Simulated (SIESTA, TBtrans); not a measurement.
## Green-function transport: 1 layer of Pt in V(100), on the host's in-plane sites, first of a series

Aim: the trend of the conductance over a series that starts from 1 layer of Pt in V(100), on the host's in-plane sites. The current runs along the third cell vector; the first and last atoms are layers of the leads.

Program: SIESTA 5.4.2 and TBtrans 5.4.2. Level of theory: LDA, numerical atomic orbitals (DZP), PseudoDojo norm-conserving files converted to PSML; Green functions with half-infinite leads, in the first sound run; inputs show where later runs differ. Results are calculated unless marked as measured.

### Step 1. The structure

The cell holds 18 atoms: 17 V and 1 Pt. Cell: a = 2.990 Å, b = 2.990 Å, c = 27.165 Å, α = 90.0°, β = 90.0°, γ = 90.0°. Regions: left electrode layer, 6 atoms (6 V); scattering region, 6 atoms (5 V and 1 Pt); right electrode layer, 6 atoms (6 V). The structure's axis is c.

As a file:

```xyz
18
Lattice="2.9900 0.0000 0.0000 0.0000 2.9900 0.0000 0.0000 0.0000 27.1647" Properties=species:S:1:pos:R:3 pbc="T T T"
V     0.0000    0.0000    0.7475
V     1.4950    1.4950    2.2425
V     0.0000    0.0000    3.7375
V     1.4950    1.4950    5.2325
V     0.0000    0.0000    6.7275
V     1.4950    1.4950    8.2225
V     0.0000    0.0000    9.7175
V     1.4950    1.4950   11.2125
Pt    0.0000    0.0000   12.8349
V     1.4950    1.4950   14.4572
V     0.0000    0.0000   15.9522
V     1.4950    1.4950   17.4472
V     0.0000    0.0000   18.9422
V     1.4950    1.4950   20.4372
V     0.0000    0.0000   21.9322
V     1.4950    1.4950   23.4272
V     0.0000    0.0000   24.9222
V     1.4950    1.4950   26.4172
```

### Step 2. One principal layer of the lead

First the electrode alone: a periodic run of one principal layer, saved for the self-energies. Its Fermi level is the reference for all that follows.

File ELEC.fdf:

```
SystemLabel ELEC
NumberOfAtoms 6
NumberOfSpecies 2
%block ChemicalSpeciesLabel
  1 23 V
  2 78 Pt
%endblock ChemicalSpeciesLabel
LatticeConstant 1.0 Ang
%block LatticeVectors
  2.990000 0.000000 0.000000
  0.000000 2.990000 0.000000
  0.000000 0.000000 8.970000
%endblock LatticeVectors
AtomicCoordinatesFormat Ang
%block AtomicCoordinatesAndAtomicSpecies
  0.000000 0.000000 0.747500 1
  1.495000 1.495000 2.242500 1
  0.000000 0.000000 3.737500 1
  1.495000 1.495000 5.232500 1
  0.000000 0.000000 6.727500 1
  1.495000 1.495000 8.222500 1
%endblock AtomicCoordinatesAndAtomicSpecies
XC.Functional LDA
XC.Authors PW92
PAO.BasisSize DZP
PAO.EnergyShift 0.01 Ry
PAO.SplitNorm 0.15
Mesh.Cutoff 300 Ry
ElectronicTemperature 300 K
Spin non-polarized
MaxSCFIterations 200
SCF.MustConverge true
SCF.DM.Tolerance 0.0001
SCF.H.Tolerance 0.001 eV
SCF.Mixer.Method Pulay
SCF.Mixer.Weight 0.05
SCF.Mixer.History 10
WriteMullikenPop 1
%block kgrid.MonkhorstPack
  10 0 0 0.0
  0 10 0 0.0
  0 0 12 0.0
%endblock kgrid.MonkhorstPack
Diag.ParallelOverK true
TS.HS.Save true
TS.DE.Save true
```

The run is started by

```
$ OMP_NUM_THREADS=1 mpirun -n 4 siesta ELEC.fdf > s0.lead.out
```

What it wrote:

```text
[set-up: chosen lines alone; mixer, timer, moment and ruler lines and repeats of a warning are left out throughout]
                           *  WELCOME TO SIESTA  *
reinit: Reading from file ELEC.fdf
reinit: System Label: ELEC
Semicore shell(s) with  8 electrons included in the valence for V
Semicore shell(s) with  8 electrons included in the valence for Pt
%block PAO.Basis                 # Define Basis set
# WARNING: This information might be incomplete!
V                     5                    # Species label, number of l-shells
 n=3   0   1                         # n, l, Nzeta
   2.716
   1.000
 n=4   0   2                         # n, l, Nzeta
   7.297      5.430
   1.000      1.000
 n=3   1   1                         # n, l, Nzeta
   3.027
   1.000
 n=4   1   1                         # n, l, Nzeta
   7.297
   1.000
 n=3   2   2                         # n, l, Nzeta
   4.820      3.141
   1.000      1.000
Pt                    5                    # Species label, number of l-shells
 n=5   0   1                         # n, l, Nzeta
   2.496
   1.000
 n=6   0   2                         # n, l, Nzeta
   6.317      4.612
   1.000      1.000
 n=5   1   1                         # n, l, Nzeta
   2.949
   1.000
 n=6   1   1                         # n, l, Nzeta
   6.317
   1.000
 n=5   2   2                         # n, l, Nzeta
   4.859      3.277
   1.000      1.000
%endblock PAO.Basis
siesta: System type = bulk
initatomlists: Number of atoms, orbitals, and projectors:      6   114   108
redata: Spin configuration                          = none
redata: Mesh Cutoff                                 =   300.0000 Ry
redata: Max. number of SCF Iter                     =      200
Total number of electrons:    78.000000
siesta: k-grid: Number of k-points = 660
Attempting to read DM from file... Failed...
InitMesh: MESH = 32 x 32 x 96 = 98304
InitMesh: Mesh cutoff (required, used) =   300.000   316.563 Ry
[...]
iscf     Eharris(eV)        E_KS(eV)     FreeEng(eV)     dDmax    Ef(eV) dHmax(eV)
   scf:    1   -11955.103211   -12028.582337   -12028.601078  1.336173 -5.489531  7.473953
   scf:    2   -12032.793825   -12030.726506   -12030.745382  0.025486 -5.646067  6.604077
   scf:    3   -12041.135433   -12038.396369   -12038.423708  0.181682 -6.876364  0.217256
   scf:    4   -12038.405167   -12038.407930   -12038.435093  0.009901 -6.810033  0.138625
   scf:    5   -12038.413224   -12038.410776   -12038.437822  0.012639 -6.827496  0.048410
   scf:    6   -12038.411260   -12038.411047   -12038.438094  0.002150 -6.832832  0.020577
   scf:    7   -12038.411102   -12038.411088   -12038.438158  0.000385 -6.837098  0.003885
   scf:    8   -12038.411084   -12038.411086   -12038.438160  0.000062 -6.837741  0.001146
mix: Pulay -- inversion failed, > SVD [rank/size] 3 / 7
   scf:    9   -12038.411085   -12038.411085   -12038.438160  0.000042 -6.837937  0.000247
SCF Convergence by DM+H criterion
max |DM_out - DM_in|         :     0.0000417158
max |H_out - H_in|      (eV) :     0.0002467324
SCF cycle converged after 9 iterations
[...]
siesta: E_KS(eV) =           -12038.4111
[...]
Max    0.000000    constrained
[...]
siesta: Final energy (eV):
siesta:  Band Struct. =   -2671.670765
siesta:       Kinetic =    4985.474524
siesta:       Hartree =    2336.295010
siesta:         Edftu =       0.000000
siesta:       Eso     =       0.000000
siesta:    Ext. field =       0.000000
siesta:         Exch. =   -1686.896645
siesta:         Corr. =    -163.982452
siesta:     Bulk bias =       0.000000
siesta:   Exch.-corr. =   -1850.879097
siesta:  Ion-electron =  -10449.128620
siesta:       Ion-ion =   -7060.172903
siesta:       Ekinion =       0.000000
siesta: D3 dispersion =       0.000000
siesta:         Total =  -12038.411085
siesta:         Fermi =      -6.837937
[...]
WARNING: BASIS_ENTHALPY and BASIS_HARRIS_ENTHALPY files are deprecated. They will be removed in future releases.
[...]
Mulliken Atomic Populations:
Atom #   charge [q] valence [e]  Species
     1     0.000000   13.000000  V
     2     0.000000   13.000000  V
     3     0.000000   13.000000  V
     4    -0.000000   13.000000  V
     5    -0.000000   13.000000  V
     6    -0.000000   13.000000  V
--------------------
 Total     0.000000
[...]
Job completed
Job completed
```

The job ended after 26 s (4 MPI ranks of Arm Neoverse V1, shared host; peak memory 0.75 GiB).

Numbers from this step:

```
free energy                                    : -12038.4382 eV
Fermi energy                                   : -6.838 eV
orbitals                                       : 114
largest coupling past the next principal layer : 0 eV
```

SIESTA lists orbital radii in bohr. The longest on the lead's atoms, 7.30 bohr, is 3.86 Å, so two such orbitals overlap up to 7.72 Å; the nearest atoms of layers two apart are 10.68 Å apart. The projectors of the pseudopotentials let the Hamiltonian reach a little farther than the overlap.

The open system couples each principal layer to its neighbours alone. The stored Hamiltonian has no element past the next layer.

### Step 3. Self-consistent junction, 0 V, 18 atoms, case layers 1

This step: LDA, numerical atomic orbitals (DZP), PseudoDojo norm-conserving files converted to PSML; periodic run of the junction (SIESTA 5.4.2).

The junction runs as a periodic cell, and its Hamiltonian is saved for the transmission.

File DEV.fdf:

```
SystemLabel DEV
NumberOfAtoms 18
NumberOfSpecies 2
%block ChemicalSpeciesLabel
  1 23 V
  2 78 Pt
%endblock ChemicalSpeciesLabel
LatticeConstant 1.0 Ang
%block LatticeVectors
  2.990000 0.000000 0.000000
  0.000000 2.990000 0.000000
  0.000000 0.000000 27.164722
%endblock LatticeVectors
AtomicCoordinatesFormat Ang
%block AtomicCoordinatesAndAtomicSpecies
  0.000000 0.000000 0.747500 1
  1.495000 1.495000 2.242500 1
  0.000000 0.000000 3.737500 1
  1.495000 1.495000 5.232500 1
  0.000000 0.000000 6.727500 1
  1.495000 1.495000 8.222500 1
  0.000000 0.000000 9.717500 1
  1.495000 1.495000 11.212500 1
  0.000000 0.000000 12.834861 2
  1.495000 1.495000 14.457222 1
  0.000000 0.000000 15.952222 1
  1.495000 1.495000 17.447222 1
  0.000000 0.000000 18.942222 1
  1.495000 1.495000 20.437222 1
  0.000000 0.000000 21.932222 1
  1.495000 1.495000 23.427222 1
  0.000000 0.000000 24.922222 1
  1.495000 1.495000 26.417222 1
%endblock AtomicCoordinatesAndAtomicSpecies
XC.Functional LDA
XC.Authors PW92
PAO.BasisSize DZP
PAO.EnergyShift 0.01 Ry
PAO.SplitNorm 0.15
Mesh.Cutoff 300 Ry
ElectronicTemperature 300 K
Spin non-polarized
MaxSCFIterations 200
SCF.MustConverge true
SCF.DM.Tolerance 0.0001
SCF.H.Tolerance 0.001 eV
SCF.Mixer.Method Pulay
SCF.Mixer.Weight 0.05
SCF.Mixer.History 10
WriteMullikenPop 1
%block kgrid.MonkhorstPack
  10 0 0 0.0
  0 10 0 0.0
  0 0 2 0.0
%endblock kgrid.MonkhorstPack
%block TS.Elecs
  Left
  Right
%endblock TS.Elecs
%block TS.Elec.Left
  HS ELEC.TSHS
  DM-init bulk
  chemical-potential Left
  semi-inf-direction -A3
  electrode-position 1
  bulk true
  Eta 0.0001 eV
  Out-of-core true
  tbt.Out-of-core false
%endblock TS.Elec.Left
%block TS.Elec.Right
  HS ELEC.TSHS
  DM-init bulk
  chemical-potential Right
  semi-inf-direction +A3
  electrode-position end -1
  bulk true
  Eta 0.0001 eV
  Out-of-core true
  tbt.Out-of-core false
%endblock TS.Elec.Right
%block TS.ChemPots
  Left
  Right
%endblock TS.ChemPots
%block TS.ChemPot.Left
  mu V/2
  contour.eq
    begin
      C-Left
      T-Left
    end
%endblock TS.ChemPot.Left
%block TS.Contour.C-Left
  part circle
  from -120.0 eV + V/2 to -10 kT + V/2
  points 40
  method g-legendre
%endblock TS.Contour.C-Left
%block TS.Contour.T-Left
  part tail
  from prev to inf
  points 10
  method g-fermi
%endblock TS.Contour.T-Left
%block TS.ChemPot.Right
  mu -V/2
  contour.eq
    begin
      C-Right
      T-Right
    end
%endblock TS.ChemPot.Right
%block TS.Contour.C-Right
  part circle
  from -120.0 eV - V/2 to -10 kT - V/2
  points 40
  method g-legendre
%endblock TS.Contour.C-Right
%block TS.Contour.T-Right
  part tail
  from prev to inf
  points 10
  method g-fermi
%endblock TS.Contour.T-Right
TS.Elecs.Neglect.Principal true
TS.Contours.Eq.Pole 2.5 eV
%block TS.Contours.nEq
  neq
%endblock TS.Contours.nEq
%block TS.Contour.nEq.neq
  part line
  from -|V|/2 - 5 kT to |V|/2 + 5 kT
  delta 0.02 eV
  method mid-rule
%endblock TS.Contour.nEq.neq
Diag.ParallelOverK true
SaveElectrostaticPotential true
DM.UseSaveDM true
SolutionMethod diagon
TS.HS.Save true
```

The run is started by

```
$ OMP_NUM_THREADS=1 mpirun -n 4 siesta DEV.fdf > s0.scf0.out
```

What it wrote:

```text
[set-up: chosen lines alone; mixer, timer, moment and ruler lines and repeats of a warning are left out throughout]
                           *  WELCOME TO SIESTA  *
reinit: Reading from file DEV.fdf
reinit: System Label: DEV
Semicore shell(s) with  8 electrons included in the valence for V
Semicore shell(s) with  8 electrons included in the valence for Pt
# WARNING: This information might be incomplete!
siesta: System type = bulk
initatomlists: Number of atoms, orbitals, and projectors:     18   342   338
redata: Spin configuration                          = none
redata: Mesh Cutoff                                 =   300.0000 Ry
redata: Max. number of SCF Iter                     =      200
Total number of electrons:   239.000000
siesta: k-grid: Number of k-points = 116
Attempting to read DM from file... Failed...
InitMesh: MESH = 32 x 32 x 288 = 294912
InitMesh: Mesh cutoff (required, used) =   300.000   310.654 Ry
[...]
iscf     Eharris(eV)        E_KS(eV)     FreeEng(eV)     dDmax    Ef(eV) dHmax(eV)
   scf:    1   -34914.980021   -36802.905296   -36802.952367  1.331715 -5.157410287.996378
   scf:    2   111794.630952     8737.478657     8737.452725  5.547400 -4.675788**********
   scf:    3   -38315.948232   -36888.318873   -36888.362408  4.970683 -5.056034135.544612
   scf:    4   -37196.738026   -37591.766711   -37591.816143  1.129297 -5.181470 42.217739
   scf:    5   -37633.380585   -37634.685185   -37634.731603  0.227349 -5.288549 38.008687
   scf:    6   -37650.492030   -37650.002590   -37650.059366  0.253525 -5.420429  8.896902
   scf:    7   -37628.002250   -37644.120760   -37644.177646  0.043452 -5.509660 28.646747
   scf:    8   -37663.342005   -37659.012604   -37659.067708  0.097250 -5.837203 11.566553
   scf:    9   -37647.091352   -37659.859176   -37659.928850  0.174869 -6.392627 18.614438
   scf:   10   -37623.563416   -37655.753431   -37655.820538  0.075442 -6.381123 25.739394
   scf:   11   -37667.703223   -37663.099531   -37663.167124  0.019454 -6.398373 12.137308
   scf:   12   -37654.533821   -37662.925231   -37662.994030  0.035979 -6.432758 11.999844
   scf:   13   -37665.208733   -37665.089247   -37665.157670  0.017387 -6.422186  0.506446
   scf:   14   -37665.078256   -37665.091432   -37665.159653  0.003061 -6.424730  0.522169
   scf:   15   -37665.099114   -37665.096148   -37665.164441  0.004410 -6.425343  0.335597
   scf:   16   -37665.099505   -37665.099314   -37665.167643  0.005088 -6.426491  0.100523
   scf:   17   -37665.100011   -37665.099760   -37665.168083  0.001998 -6.427559  0.046487
   scf:   18   -37665.099970   -37665.099879   -37665.168205  0.000536 -6.427539  0.029873
   scf:   19   -37665.099927   -37665.099909   -37665.168237  0.000126 -6.427533  0.027919
   scf:   20   -37665.099964   -37665.099940   -37665.168270  0.000119 -6.427488  0.021800
   scf:   21   -37665.100202   -37665.100074   -37665.168412  0.000775 -6.427648  0.016195
   scf:   22   -37665.100047   -37665.100065   -37665.168403  0.000096 -6.427541  0.015982
   scf:   23   -37665.100402   -37665.100243   -37665.168597  0.001636 -6.427972  0.010430
   scf:   24   -37665.100288   -37665.100266   -37665.168623  0.000407 -6.428243  0.007545
   scf:   25   -37665.100324   -37665.100296   -37665.168656  0.000940 -6.429308  0.005379
   scf:   26   -37665.100304   -37665.100301   -37665.168659  0.000343 -6.429735  0.004447
   scf:   27   -37665.100298   -37665.100300   -37665.168660  0.000043 -6.429770  0.002986
   scf:   28   -37665.100302   -37665.100301   -37665.168660  0.000042 -6.429829  0.002578
   scf:   29   -37665.100304   -37665.100303   -37665.168660  0.000071 -6.429860  0.001752
   scf:   30   -37665.100304   -37665.100304   -37665.168660  0.000044 -6.429881  0.001485
   scf:   31   -37665.100305   -37665.100304   -37665.168661  0.000032 -6.429893  0.000974
SCF Convergence by DM+H criterion
max |DM_out - DM_in|         :     0.0000318490
max |H_out - H_in|      (eV) :     0.0009738975
SCF cycle converged after 31 iterations
[...]
siesta: E_KS(eV) =           -37665.1003
[...]
Max    0.959093    constrained
[...]
siesta: Final energy (eV):
siesta:  Band Struct. =   -8180.438175
siesta:       Kinetic =   15129.633496
siesta:       Hartree =    7311.963868
siesta:         Edftu =       0.000000
siesta:       Eso     =       0.000000
siesta:    Ext. field =       0.000000
siesta:         Exch. =   -5369.794532
siesta:         Corr. =    -516.503844
siesta:     Bulk bias =       0.000000
siesta:   Exch.-corr. =   -5886.298376
siesta:  Ion-electron =  -32143.007766
siesta:       Ion-ion =  -22077.391528
siesta:       Ekinion =       0.000000
siesta: D3 dispersion =       0.000000
siesta:         Total =  -37665.100304
siesta:         Fermi =      -6.429893
siesta: Atomic forces (eV/Ang):
siesta:      1    0.000000    0.000000    0.029192
siesta:      2    0.000000    0.000000   -0.022009
siesta:      3    0.000000   -0.000000    0.029264
siesta:      4    0.000000    0.000000    0.006874
siesta:      5    0.000000   -0.000000   -0.155282
siesta:      6    0.000000    0.000000    0.383519
siesta:      7    0.000000    0.000000    0.393976
siesta:      8    0.000000    0.000000   -0.959093
siesta:      9    0.000000   -0.000000   -0.010469
siesta:     10   -0.000000   -0.000000    0.952294
siesta:     11    0.000000    0.000000   -0.403732
siesta:     12   -0.000000   -0.000000   -0.382218
siesta:     13   -0.000000   -0.000000    0.160091
siesta:     14    0.000000   -0.000000   -0.003470
siesta:     15   -0.000000   -0.000000   -0.031890
siesta:     16    0.000000   -0.000000    0.025624
siesta:     17   -0.000000    0.000000   -0.027371
siesta:     18    0.000000   -0.000000   -0.003910
siesta: ----------------------------------------
siesta:    Tot    0.000000    0.000000   -0.018611
[...]
WARNING: BASIS_ENTHALPY and BASIS_HARRIS_ENTHALPY files are deprecated. They will be removed in future releases.
[...]
Mulliken Atomic Populations:
Atom #   charge [q] valence [e]  Species
     1    -0.000001   13.000001  V
     2     0.000492   12.999508  V
     3    -0.000207   13.000207  V
     4     0.003176   12.996824  V
     5    -0.001105   13.001105  V
     6    -0.002946   13.002946  V
     7     0.081358   12.918642  V
     8     0.059716   12.940284  V
     9    -0.280607   18.280607  Pt
    10     0.059696   12.940304  V
    11     0.081227   12.918773  V
    12    -0.002680   13.002680  V
    13    -0.001096   13.001096  V
    14     0.003106   12.996894  V
    15    -0.000208   13.000208  V
    16     0.000652   12.999348  V
    17    -0.000360   13.000360  V
    18    -0.000211   13.000211  V
--------------------
 Total     0.000000
[...]
Job completed
Job completed
```

Wall time 3.3 min (4 MPI ranks); peak memory 1 GiB.

Numbers from this step:

| Item | Value |
| --- | --- |
| free energy | -37665.1687 eV |
| Fermi energy | -6.430 eV |
| orbitals | 342 |
| lead step | 0.005280 eV |

This run is periodic; the leads' self-energies come in only at the next step. Counted from each run's Fermi level, the end layer's on-site energies lie 0.0053 eV from those of the bulk electrode, a small step on average.

(Continued in part 2 of 4.)

[Logs are printed without paths, hosts, clocks, repeated set-up lines and the standing remarks that a program may print on its own settings, such as how far it seeks lower states.]

[Hosts, paths, dates, database ids (printed as entryN), source tags and the programs' standing remarks are cut or masked in the printed files.]

[The hand estimate by Mott's formula is printed only where it lies within 25 % of the full integral.]
